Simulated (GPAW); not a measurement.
# Core-hole calculation of the Si K edge in CuSi2P3 (P3m1)

What does one-electron theory with a core hole give for the Si K edge of CuSi2P3 (P3m1)?

Calculated with GPAW 26.7.0; X-ray absorption from dipole matrix elements to empty bands, plane-wave PAW LDA.

This is a report of a sequence of runs, with most program output left out.

**1. Starting point**

Symmetry: P3m1, No. 156, trigonal system. Conventional cell: a = 3.732 Å, b = 3.732 Å, c = 9.086 Å, α = 90.00°, β = 90.00°, γ = 120.00°. Cu has 4 P at 2.24 to 2.31 Å nearest. Nearest to P lie 1 Si at 2.16 Å and 3 Cu at 2.24 Å. Nearest to P lie 4 Si at 2.28 to 2.33 Å. Nearest to P lie 3 Si at 2.31 Å and 1 Cu at 2.31 Å. Si has 4 P at 2.16 to 2.33 Å nearest. Nearest to Si lie 4 P at 2.28 to 2.31 Å. Farther neighbours are not listed.

Structure file:

```cif
data_structure
_symmetry_space_group_name_H-M 'P 1'
_symmetry_Int_Tables_number 1
_cell_length_a 3.7320
_cell_length_b 3.7320
_cell_length_c 9.0856
_cell_angle_alpha 90.000
_cell_angle_beta 90.000
_cell_angle_gamma 120.000
_cell_volume 109.59
loop_
_atom_site_label
_atom_site_type_symbol
_atom_site_fract_x
_atom_site_fract_y
_atom_site_fract_z
_atom_site_occupancy
Cu1 Cu 0.33333 0.66667 0.73699 1
P2 P 0.00000 0.00000 0.67048 1
P3 P 0.66667 0.33333 0.33468 1
P4 P 0.33333 0.66667 0.99173 1
Si5 Si 0.00000 0.00000 0.43280 1
Si6 Si 0.66667 0.33333 0.08331 1
```

**2. The field without a hole**

The ground state comes first: it tells whether the system has a gap, which decides how the excited electron is treated.

Contents of scf.py:

```python
import numpy as np
from ase import Atoms
from ase.parallel import parprint, paropen
from gpaw import GPAW, PW, FermiDirac, Mixer, MixerDif, setup_paths
from gpaw.test import gen
setup_paths.insert(0, '.')
gen('Si', name='nch1s', xcname='LDA', corehole=(1, 0, 0), write_xml=True)
from gpaw.mpi import world
world.barrier()

atoms = Atoms('CuP3Si2',
    cell=[[3.73198987, 0, 0],
     [-1.86599494, 3.23199804, 0],
     [0, 0, 9.085572]],
    scaled_positions=[[0.33333333, 0.66666667, 0.736991],
     [0, 0, 0.670485],
     [0.66666667, 0.33333333, 0.33468],
     [0.33333333, 0.66666667, 0.991734],
     [0, 0, 0.432801],
     [0.66666667, 0.33333333, 0.083308]],
    pbc=True)
atoms.calc = calc = GPAW(legacy_gpaw=True, mode=PW(430), xc='LDA', setups={4: 'nch1s'},
    kpts={'size': (8, 8, 3), 'gamma': True}, occupations=FermiDirac(0.05),
    charge=0, mixer=Mixer(0.1, 5, 50), maxiter=150,
    convergence={'density': 0.0001}, txt='scf.txt')
energy = atoms.get_potential_energy() + calc.get_reference_energy()
ef = calc.get_fermi_level()
out = dict(energy=energy, fermi=ef, forces=atoms.get_forces().tolist())
parprint(f'all-electron energy {energy:.4f} eV, Fermi level {ef:.4f} eV')
ev = np.array([[calc.get_eigenvalues(k, s) for k in range(len(calc.get_ibz_k_points()))] for s in range(calc.get_number_of_spins())])
out['homo'], out['lumo'], out['counts'] = ev[ev < ef].max(), ev[ev > ef].min(), sorted(set((ev < ef).sum((0, 2)).tolist()))
out['filled'] = (ev[:, 0] < ef).sum(1).tolist()
import json
with paropen('out.json', 'w') as f:
    json.dump(out, f)
```

Run with:

```bash
$ OMP_NUM_THREADS=1 mpirun -n 4 gpaw python scf.py
```

It took 33 s on 4 MPI ranks of Arm Neoverse V1, shared host; peak memory 0.23 GiB; 2.2 min of CPU time.

The mesh shows no gap, so the system is treated as a metal and the core electron is put at the Fermi level (neutral cell).

**3. Spectrum without a core hole, Si atom 5**

This cheap baseline ignores the attraction of the hole: it shows the absorber's empty states as they are in the ground state. The data set with a hole of occupation 0 only carries the core orbital.

The absorber has 1 P at 2.16 Å and 3 P at 2.33 Å (distorted tetrahedral, site symmetry 3m).

Contents of xas.py:

```python
import numpy as np
from ase import Atoms
from ase.parallel import parprint, paropen
from gpaw import GPAW, PW, FermiDirac, Mixer, MixerDif, setup_paths
from gpaw.test import gen
setup_paths.insert(0, '.')
gen('Si', name='nch1s', xcname='LDA', corehole=(1, 0, 0), write_xml=True)
from gpaw.mpi import world
world.barrier()

atoms = Atoms('CuP3Si2',
    cell=[[3.73198987, 0, 0],
     [-1.86599494, 3.23199804, 0],
     [0, 0, 9.085572]],
    scaled_positions=[[0.33333333, 0.66666667, 0.736991],
     [0, 0, 0.670485],
     [0.66666667, 0.33333333, 0.33468],
     [0.33333333, 0.66666667, 0.991734],
     [0, 0, 0.432801],
     [0.66666667, 0.33333333, 0.083308]],
    pbc=True)
atoms.calc = calc = GPAW(legacy_gpaw=True, mode=PW(430), xc='LDA', setups={4: 'nch1s'},
    kpts={'size': (11, 11, 4), 'gamma': True}, occupations=FermiDirac(0.1),
    charge=0, mixer=Mixer(0.1, 5, 50), maxiter=150,
    convergence={'density': 0.0001}, txt='scf.txt')
energy = atoms.get_potential_energy() + calc.get_reference_energy()
ef = calc.get_fermi_level()
out = dict(energy=energy, fermi=ef, forces=atoms.get_forces().tolist())
parprint(f'all-electron energy {energy:.4f} eV, Fermi level {ef:.4f} eV')
ev = np.array([[calc.get_eigenvalues(k, s) for k in range(len(calc.get_ibz_k_points()))] for s in range(calc.get_number_of_spins())])
out['homo'], out['lumo'], out['counts'] = ev[ev < ef].max(), ev[ev > ef].min(), sorted(set((ev < ef).sum((0, 2)).tolist()))
out['filled'] = (ev[:, 0] < ef).sum(1).tolist()

from ase.units import Ha
from gpaw.xas import dipole_matrix_elements
nb = int(calc.get_number_of_electrons() / 2) + 68
top, nb = nb, nb + 8 + nb // 12
nscf = calc.fixed_density(kpts={'size': (6, 6, 3), 'gamma': True}, nbands=nb,
    convergence={'bands': top, 'eigenstates': 1e-5}, maxiter=60, txt='nscf.txt')
cell = atoms.cell.array
ops = [cell.T @ U.T @ np.linalg.inv(cell.T) for U in nscf.wfs.kd.symmetry.op_scc]
E = np.arange(-25, 34, 0.1)
fwhm = np.interp(E, [4, 25], [0.9, 3.5])
Y, X, zero, highest = 0, 0, 1e9, 1e9
for spin in range(nscf.get_number_of_spins()):
    wfs = nscf.wfs
    A = dipole_matrix_elements(wfs.setups[4])
    eps = np.zeros((wfs.kd.nibzkpts, nb))
    d = np.zeros((3, A.shape[1], wfs.kd.nibzkpts, nb), complex)
    for kpt in wfs.kpt_u:
        if kpt.s == spin and 4 in kpt.P_ani:
            eps[kpt.k] = kpt.eps_n * Ha
            d[:, :, kpt.k] = (kpt.weight * wfs.nspins / 2) ** 0.5 * np.inner(A, kpt.P_ani[4])
    world.sum(eps)
    world.sum(d)
    T = np.einsum('amkn,bmkn->abkn', d, d.conj()).real
    T = sum(np.einsum('ai,ijkn,bj->abkn', R, T, R) for R in ops) / len(ops)
    empty = eps > ef
    zero, highest = min(zero, eps[empty].min()), min(highest, eps[:, top - 1].min())
    lines = [(eps, T, empty)] if spin == 0 else lines + [(eps, T, empty)]
for eps, T, empty in lines:
    f = np.einsum('aakn->akn', T).reshape(3, -1)
    x = eps.ravel() - zero
    w = np.interp(x, E, fwhm) / 2.35482
    g = np.exp(-0.5 * ((E[:, None] - x) / w) ** 2) / (w * (2 * np.pi) ** 0.5)
    Y = Y + (f * empty.ravel()) @ g.T
    X = X + (f * ~empty.ravel()) @ g.T
out.update(E=E.round(2).tolist(), xas=Y.tolist(), xes=X.tolist(), zero=zero, valid=highest - zero, nk=len(eps), nb=nb)
for i in range(0, len(E), 10):
    parprint(f'{E[i]:7.2f}', *(f'{v:10.3e}' for v in Y[:, i]))
import json
with paropen('out.json', 'w') as f:
    json.dump(out, f)
```

Run with:

```bash
$ OMP_NUM_THREADS=1 mpirun -n 4 gpaw python xas.py
```

Elapsed: 2.1 min, on 4 MPI ranks; peak memory 0.42 GiB.

The Si K spectrum, Si atom 5, no core hole (energy from the lowest empty level; intensity scaled to a mean of 1 over the first 20 eV; polarised curves are means over the symmetry-equivalent atoms):

```tsv
E (eV)	isotropic	ε ⊥ c	ε ∥ c
-2.0	0.00	0.00	0.00
-1.4	0.00	0.00	0.00
-0.8	0.01	0.01	0.01
-0.2	0.19	0.17	0.23
0.4	0.71	0.72	0.70
1.0	0.90	0.97	0.76
1.6	1.22	1.46	0.73
2.2	2.03	2.68	0.72
2.8	1.44	1.93	0.45
3.4	0.75	0.93	0.38
4.0	0.80	0.71	0.99
4.6	1.45	1.27	1.80
5.2	1.42	1.31	1.64
5.8	1.07	1.04	1.14
6.4	0.78	0.79	0.76
7.0	0.64	0.62	0.68
7.6	0.80	0.70	1.00
8.2	1.01	0.90	1.25
8.8	1.06	0.97	1.23
9.4	1.05	1.03	1.08
10.0	1.07	1.13	0.94
10.6	1.04	1.11	0.91
11.2	0.92	0.93	0.92
11.8	0.84	0.80	0.90
12.4	0.86	0.87	0.86
13.0	0.96	1.02	0.84
13.6	1.04	1.13	0.85
14.2	1.04	1.12	0.88
14.8	0.99	1.03	0.91
15.4	0.93	0.93	0.94
16.0	0.90	0.87	0.97
16.6	0.89	0.85	0.99
17.2	0.89	0.85	0.97
17.8	0.89	0.88	0.92
18.4	0.90	0.91	0.87
19.0	0.90	0.93	0.84
19.6	0.88	0.90	0.83
20.2	0.84	0.85	0.82
20.8	0.79	0.79	0.81
21.4	0.77	0.75	0.81
22.0	0.76	0.74	0.81
22.6	0.76	0.74	0.82
23.2	0.77	0.73	0.84
23.8	0.77	0.73	0.85
24.4	0.77	0.72	0.87
25.0	0.77	0.72	0.87
25.6	0.78	0.72	0.88
26.2	0.78	0.72	0.90
26.8	0.79	0.72	0.91
27.4	0.79	0.73	0.92
28.0	0.80	0.74	0.91
28.6	0.80	0.75	0.89
```

Main maxima below 24 eV (height): 2.2 eV (2.03), 4.9 eV (1.53), 10.1 eV (1.07) and 13.9 eV (1.05). A K edge sees empty p states on the absorber.

The same matrix elements for filled bands give the Si K emission of Si atom 5 (ground-state approximation; energy from the lowest empty level, largest value 1):

```tsv
E (eV)	emission
-24.00	0.00
-23.25	0.00
-22.50	0.00
-21.75	0.00
-21.00	0.00
-20.25	0.00
-19.50	0.00
-18.75	0.00
-18.00	0.00
-17.25	0.00
-16.50	0.00
-15.75	0.00
-15.00	0.00
-14.25	0.01
-13.50	0.04
-12.75	0.07
-12.00	0.06
-11.25	0.16
-10.50	0.05
-9.75	0.02
-9.00	0.12
-8.25	0.14
-7.50	0.08
-6.75	0.20
-6.00	0.56
-5.25	0.71
-4.50	0.99
-3.75	0.64
-3.00	0.30
-2.25	0.18
-1.50	0.20
-0.75	0.14
0.00	0.09
0.75	0.01
1.50	0.00
2.25	0.00
3.00	0.00
```

Emission maxima: -11.2 eV (0.17), -8.6 eV (0.17) and -4.4 eV (1.00).

**4. Spectrum without a core hole, Si atom 6**

The absorber has 1 P at 2.28 Å and 3 P at 2.31 Å (tetrahedral, site symmetry 3m).

xas.py: that of step 3 with these lines changed.

```diff
@@ -21,3 +21,3 @@
     pbc=True)
-atoms.calc = calc = GPAW(legacy_gpaw=True, mode=PW(430), xc='LDA', setups={4: 'nch1s'},
+atoms.calc = calc = GPAW(legacy_gpaw=True, mode=PW(430), xc='LDA', setups={5: 'nch1s'},
     kpts={'size': (11, 11, 4), 'gamma': True}, occupations=FermiDirac(0.1),
@@ -46,3 +46,3 @@
     wfs = nscf.wfs
-    A = dipole_matrix_elements(wfs.setups[4])
+    A = dipole_matrix_elements(wfs.setups[5])
     eps = np.zeros((wfs.kd.nibzkpts, nb))
@@ -50,5 +50,5 @@
     for kpt in wfs.kpt_u:
-        if kpt.s == spin and 4 in kpt.P_ani:
+        if kpt.s == spin and 5 in kpt.P_ani:
             eps[kpt.k] = kpt.eps_n * Ha
-            d[:, :, kpt.k] = (kpt.weight * wfs.nspins / 2) ** 0.5 * np.inner(A, kpt.P_ani[4])
+            d[:, :, kpt.k] = (kpt.weight * wfs.nspins / 2) ** 0.5 * np.inner(A, kpt.P_ani[5])
     world.sum(eps)
```

Elapsed: 2.1 min, on 4 MPI ranks; peak memory 0.42 GiB.

The Si K spectrum, Si atom 6, no core hole (energy from the lowest empty level; intensity scaled to a mean of 1 over the first 20 eV; polarised curves are means over the symmetry-equivalent atoms):

```tsv
E (eV)	isotropic	ε ⊥ c	ε ∥ c
-2.0	0.00	0.00	0.00
-1.4	0.00	0.00	0.00
-0.8	0.01	0.01	0.01
-0.2	0.13	0.13	0.13
0.4	0.59	0.61	0.56
1.0	0.90	0.94	0.83
1.6	1.34	1.36	1.31
2.2	2.00	1.84	2.31
2.8	1.62	1.30	2.28
3.4	0.89	0.70	1.27
4.0	0.66	0.68	0.61
4.6	1.39	1.74	0.70
5.2	1.62	2.02	0.82
5.8	1.13	1.27	0.85
6.4	0.71	0.65	0.82
7.0	0.55	0.45	0.75
7.6	0.68	0.55	0.95
8.2	0.93	0.76	1.27
8.8	1.00	0.86	1.30
9.4	1.04	0.97	1.19
10.0	1.17	1.22	1.08
10.6	1.24	1.37	0.98
11.2	1.14	1.23	0.94
11.8	0.96	0.99	0.92
12.4	0.87	0.87	0.87
13.0	0.86	0.87	0.84
13.6	0.91	0.94	0.87
14.2	0.98	0.99	0.96
14.8	0.98	0.97	1.00
15.4	0.92	0.90	0.97
16.0	0.85	0.82	0.91
16.6	0.81	0.78	0.87
17.2	0.81	0.80	0.85
17.8	0.84	0.85	0.84
18.4	0.88	0.91	0.82
19.0	0.90	0.94	0.81
19.6	0.88	0.92	0.80
20.2	0.84	0.87	0.80
20.8	0.79	0.79	0.78
21.4	0.74	0.73	0.77
22.0	0.70	0.68	0.75
22.6	0.67	0.64	0.74
23.2	0.66	0.62	0.73
23.8	0.66	0.63	0.74
24.4	0.68	0.65	0.75
25.0	0.72	0.70	0.77
25.6	0.77	0.76	0.79
26.2	0.82	0.82	0.81
26.8	0.85	0.87	0.82
27.4	0.87	0.89	0.83
28.0	0.87	0.88	0.83
28.6	0.84	0.85	0.84
```

Main maxima below 24 eV (height): 2.3 eV (2.01), 5.0 eV (1.67), 10.5 eV (1.24), 14.5 eV (0.99) and 19.1 eV (0.90). 

The same matrix elements for filled bands give the Si K emission of Si atom 6 (ground-state approximation; energy from the lowest empty level, largest value 1):

```tsv
E (eV)	emission
-24.00	0.00
-23.25	0.00
-22.50	0.00
-21.75	0.00
-21.00	0.00
-20.25	0.00
-19.50	0.00
-18.75	0.00
-18.00	0.00
-17.25	0.00
-16.50	0.00
-15.75	0.00
-15.00	0.00
-14.25	0.01
-13.50	0.04
-12.75	0.10
-12.00	0.15
-11.25	0.08
-10.50	0.01
-9.75	0.02
-9.00	0.11
-8.25	0.15
-7.50	0.07
-6.75	0.20
-6.00	0.84
-5.25	0.85
-4.50	0.98
-3.75	0.68
-3.00	0.35
-2.25	0.17
-1.50	0.14
-0.75	0.15
0.00	0.10
0.75	0.00
1.50	0.00
2.25	0.00
3.00	0.00
```

Emission maxima: -12.0 eV (0.15), -8.4 eV (0.16), -5.8 eV (0.91) and -4.4 eV (1.00).

**5. Supercell without a hole, the energy reference**

The photon energy needs a difference of total energies, so the cell and mesh of the coming hole run are first run without a hole.

scf.py: that of step 2 with these lines changed.

```diff
@@ -10,15 +10,33 @@
 
-atoms = Atoms('CuP3Si2',
-    cell=[[3.73198987, 0, 0],
-     [-1.86599494, 3.23199804, 0],
+atoms = Atoms('Cu4P12Si8',
+    cell=[[7.46397975, 0, 0],
+     [-3.73198987, 6.46399607, 0],
      [0, 0, 9.085572]],
-    scaled_positions=[[0.33333333, 0.66666667, 0.736991],
+    scaled_positions=[[0.16666667, 0.33333333, 0.736991],
+     [0.16666667, 0.83333333, 0.736991],
+     [0.66666667, 0.33333333, 0.736991],
+     [0.66666667, 0.83333333, 0.736991],
      [0, 0, 0.670485],
-     [0.66666667, 0.33333333, 0.33468],
-     [0.33333333, 0.66666667, 0.991734],
+     [0, 0.5, 0.670485],
+     [0.5, 0, 0.670485],
+     [0.5, 0.5, 0.670485],
+     [0.33333333, 0.16666667, 0.33468],
+     [0.33333333, 0.66666667, 0.33468],
+     [0.83333333, 0.16666667, 0.33468],
+     [0.83333333, 0.66666667, 0.33468],
+     [0.16666667, 0.33333333, 0.991734],
+     [0.16666667, 0.83333333, 0.991734],
+     [0.66666667, 0.33333333, 0.991734],
+     [0.66666667, 0.83333333, 0.991734],
      [0, 0, 0.432801],
-     [0.66666667, 0.33333333, 0.083308]],
+     [0, 0.5, 0.432801],
+     [0.5, 0, 0.432801],
+     [0.5, 0.5, 0.432801],
+     [0.33333333, 0.16666667, 0.083308],
+     [0.33333333, 0.66666667, 0.083308],
+     [0.83333333, 0.16666667, 0.083308],
+     [0.83333333, 0.66666667, 0.083308]],
     pbc=True)
-atoms.calc = calc = GPAW(legacy_gpaw=True, mode=PW(430), xc='LDA', setups={4: 'nch1s'},
-    kpts={'size': (8, 8, 3), 'gamma': True}, occupations=FermiDirac(0.05),
+atoms.calc = calc = GPAW(legacy_gpaw=True, mode=PW(430), xc='LDA', setups={16: 'nch1s'},
+    kpts={'size': (3, 3, 2), 'gamma': True}, occupations=FermiDirac(0.1),
     charge=0, mixer=Mixer(0.1, 5, 50), maxiter=150,
```

Run with:

```bash
$ OMP_NUM_THREADS=1 mpirun -n 4 gpaw python scf.py
```

The job ended after 82 s (4 MPI ranks; peak memory 0.34 GiB).

Reference energy: -354084.874 eV with the cores included.

**6. Spectrum with XCH, Si atom 5**

The holes are 7.5 Å apart. In GPAW the data set carries the hole's charge, so charge=0 means a charged cell and charge=-1 a neutral one. The excited electron is kept in the cell, where it fills the lowest empty states and screens the hole. After the field has converged, empty bands are computed with the density fixed and the dipole matrix elements are summed.

Contents of xas.py:

```python
import numpy as np
from ase import Atoms
from ase.parallel import parprint, paropen
from gpaw import GPAW, PW, FermiDirac, Mixer, MixerDif, setup_paths
from gpaw.test import gen
setup_paths.insert(0, '.')
gen('Si', name='fch1s', xcname='LDA', corehole=(1, 0, 1), write_xml=True)
from gpaw.mpi import world
world.barrier()

atoms = Atoms('Cu4P12Si8',
    cell=[[7.46397975, 0, 0],
     [-3.73198987, 6.46399607, 0],
     [0, 0, 9.085572]],
    scaled_positions=[[0.16666667, 0.33333333, 0.736991],
     [0.16666667, 0.83333333, 0.736991],
     [0.66666667, 0.33333333, 0.736991],
     [0.66666667, 0.83333333, 0.736991],
     [0, 0, 0.670485],
     [0, 0.5, 0.670485],
     [0.5, 0, 0.670485],
     [0.5, 0.5, 0.670485],
     [0.33333333, 0.16666667, 0.33468],
     [0.33333333, 0.66666667, 0.33468],
     [0.83333333, 0.16666667, 0.33468],
     [0.83333333, 0.66666667, 0.33468],
     [0.16666667, 0.33333333, 0.991734],
     [0.16666667, 0.83333333, 0.991734],
     [0.66666667, 0.33333333, 0.991734],
     [0.66666667, 0.83333333, 0.991734],
     [0, 0, 0.432801],
     [0, 0.5, 0.432801],
     [0.5, 0, 0.432801],
     [0.5, 0.5, 0.432801],
     [0.33333333, 0.16666667, 0.083308],
     [0.33333333, 0.66666667, 0.083308],
     [0.83333333, 0.16666667, 0.083308],
     [0.83333333, 0.66666667, 0.083308]],
    pbc=True)
atoms.calc = calc = GPAW(legacy_gpaw=True, mode=PW(430), xc='LDA', setups={16: 'fch1s'},
    kpts={'size': (3, 3, 2), 'gamma': True}, occupations=FermiDirac(0.1),
    charge=-1, mixer=Mixer(0.1, 5, 50), maxiter=150,
    convergence={'density': 0.0001}, txt='scf.txt')
energy = atoms.get_potential_energy() + calc.get_reference_energy()
ef = calc.get_fermi_level()
out = dict(energy=energy, fermi=ef, forces=atoms.get_forces().tolist())
parprint(f'all-electron energy {energy:.4f} eV, Fermi level {ef:.4f} eV')
ev = np.array([[calc.get_eigenvalues(k, s) for k in range(len(calc.get_ibz_k_points()))] for s in range(calc.get_number_of_spins())])
out['homo'], out['lumo'], out['counts'] = ev[ev < ef].max(), ev[ev > ef].min(), sorted(set((ev < ef).sum((0, 2)).tolist()))
out['filled'] = (ev[:, 0] < ef).sum(1).tolist()

from ase.units import Ha
from gpaw.xas import dipole_matrix_elements
nb = int(calc.get_number_of_electrons() / 2) + 263
top, nb = nb, nb + 8 + nb // 12
nscf = calc.fixed_density(kpts={'size': (3, 3, 3), 'gamma': True}, nbands=nb,
    convergence={'bands': top, 'eigenstates': 1e-5}, maxiter=60, txt='nscf.txt')
cell = atoms.cell.array
ops = [cell.T @ U.T @ np.linalg.inv(cell.T) for U in nscf.wfs.kd.symmetry.op_scc]
E = np.arange(-6, 34, 0.1)
fwhm = np.interp(E, [4, 25], [0.9, 3.5])
Y, X, zero, highest = 0, 0, 1e9, 1e9
for spin in range(nscf.get_number_of_spins()):
    wfs = nscf.wfs
    A = dipole_matrix_elements(wfs.setups[16])
    eps = np.zeros((wfs.kd.nibzkpts, nb))
    d = np.zeros((3, A.shape[1], wfs.kd.nibzkpts, nb), complex)
    for kpt in wfs.kpt_u:
        if kpt.s == spin and 16 in kpt.P_ani:
            eps[kpt.k] = kpt.eps_n * Ha
            d[:, :, kpt.k] = (kpt.weight * wfs.nspins / 2) ** 0.5 * np.inner(A, kpt.P_ani[16])
    world.sum(eps)
    world.sum(d)
    T = np.einsum('amkn,bmkn->abkn', d, d.conj()).real
    T = sum(np.einsum('ai,ijkn,bj->abkn', R, T, R) for R in ops) / len(ops)
    empty = eps > ef
    zero, highest = min(zero, eps[empty].min()), min(highest, eps[:, top - 1].min())
    lines = [(eps, T, empty)] if spin == 0 else lines + [(eps, T, empty)]
for eps, T, empty in lines:
    f = np.einsum('aakn->akn', T).reshape(3, -1)
    x = eps.ravel() - zero
    w = np.interp(x, E, fwhm) / 2.35482
    g = np.exp(-0.5 * ((E[:, None] - x) / w) ** 2) / (w * (2 * np.pi) ** 0.5)
    Y = Y + (f * empty.ravel()) @ g.T
    X = X + (f * ~empty.ravel()) @ g.T
out.update(E=E.round(2).tolist(), xas=Y.tolist(), xes=X.tolist(), zero=zero, valid=highest - zero, nk=len(eps), nb=nb)
for i in range(0, len(E), 10):
    parprint(f'{E[i]:7.2f}', *(f'{v:10.3e}' for v in Y[:, i]))
import json
with paropen('out.json', 'w') as f:
    json.dump(out, f)
```

Run with:

```bash
$ OMP_NUM_THREADS=1 mpirun -n 4 gpaw python xas.py
```

It took 11 min on 4 MPI ranks; peak memory 0.8 GiB.

The Si K spectrum, Si atom 5, excited-electron core hole (neutral cell) (energy from the lowest empty level; intensity scaled to a mean of 1 over the first 20 eV; polarised curves are means over the symmetry-equivalent atoms):

```tsv
E (eV)	isotropic	ε ⊥ c	ε ∥ c
-2.0	0.00	0.00	0.00
-1.4	0.00	0.00	0.00
-0.8	0.02	0.02	0.02
-0.2	0.41	0.45	0.35
0.4	1.58	1.94	0.85
1.0	2.25	2.97	0.80
1.6	1.92	2.57	0.64
2.2	1.71	2.09	0.96
2.8	1.05	1.13	0.90
3.4	0.88	0.73	1.18
4.0	1.33	0.76	2.46
4.6	1.44	1.14	2.04
5.2	0.96	0.93	1.02
5.8	0.72	0.69	0.79
6.4	0.61	0.60	0.62
7.0	0.67	0.60	0.80
7.6	0.94	0.83	1.18
8.2	1.12	1.07	1.24
8.8	1.06	1.06	1.04
9.4	0.96	1.02	0.85
10.0	0.92	0.99	0.77
10.6	0.85	0.88	0.79
11.2	0.78	0.76	0.83
11.8	0.79	0.76	0.84
12.4	0.86	0.89	0.82
13.0	0.93	1.00	0.80
13.6	0.94	1.00	0.81
14.2	0.88	0.90	0.83
14.8	0.81	0.78	0.86
15.4	0.77	0.71	0.88
16.0	0.76	0.70	0.89
16.6	0.78	0.73	0.87
17.2	0.78	0.76	0.83
17.8	0.78	0.78	0.78
18.4	0.77	0.79	0.74
19.0	0.76	0.77	0.73
19.6	0.73	0.72	0.74
20.2	0.69	0.66	0.74
20.8	0.67	0.62	0.75
21.4	0.66	0.61	0.76
22.0	0.67	0.62	0.77
22.6	0.68	0.63	0.78
23.2	0.68	0.63	0.79
23.8	0.68	0.63	0.78
24.4	0.68	0.63	0.78
25.0	0.67	0.62	0.76
25.6	0.67	0.62	0.76
26.2	0.67	0.62	0.75
26.8	0.67	0.63	0.74
27.4	0.66	0.63	0.73
28.0	0.66	0.64	0.71
28.6	0.66	0.65	0.68
29.2	0.64	0.64	0.65
29.8	0.62	0.62	0.63
```

Main maxima below 24 eV (height): 0.9 eV (2.25), 4.4 eV (1.53), 8.3 eV (1.13) and 13.3 eV (0.95). 

The total-energy difference is 1844.51 eV. One term is added: -14.86 eV, since the hole is spin-paired here and a spin-polarised one costs that much less in the free atom (computed apart). The photon energy is then 1829.65 eV. The tabulated edge of the element is 1839 eV. The functional leaves an error in such absolute values: in the free atom LDA prices this hole 7.8 eV below PBE (computed apart), and PBE is itself good to a few eV.

[end of part 1 of 2]

[Logs are printed without paths, hosts, clocks, repeated set-up lines and the standing remarks that a program may print on its own settings, such as how far it seeks lower states.]

[Hosts, paths, dates, database ids (printed as entryN), source tags and the programs' standing remarks are cut or masked in the printed files.]

[Lists of maxima count a maximum above −3 eV only where it reaches 4 % of the highest in the window and stands out from its surroundings by 2 % of it (1.5 % where it reaches 55 %); shoulders and weaker maxima are passed over, and of the rest the first, up to two pre-edge ones and the few strongest are named.]
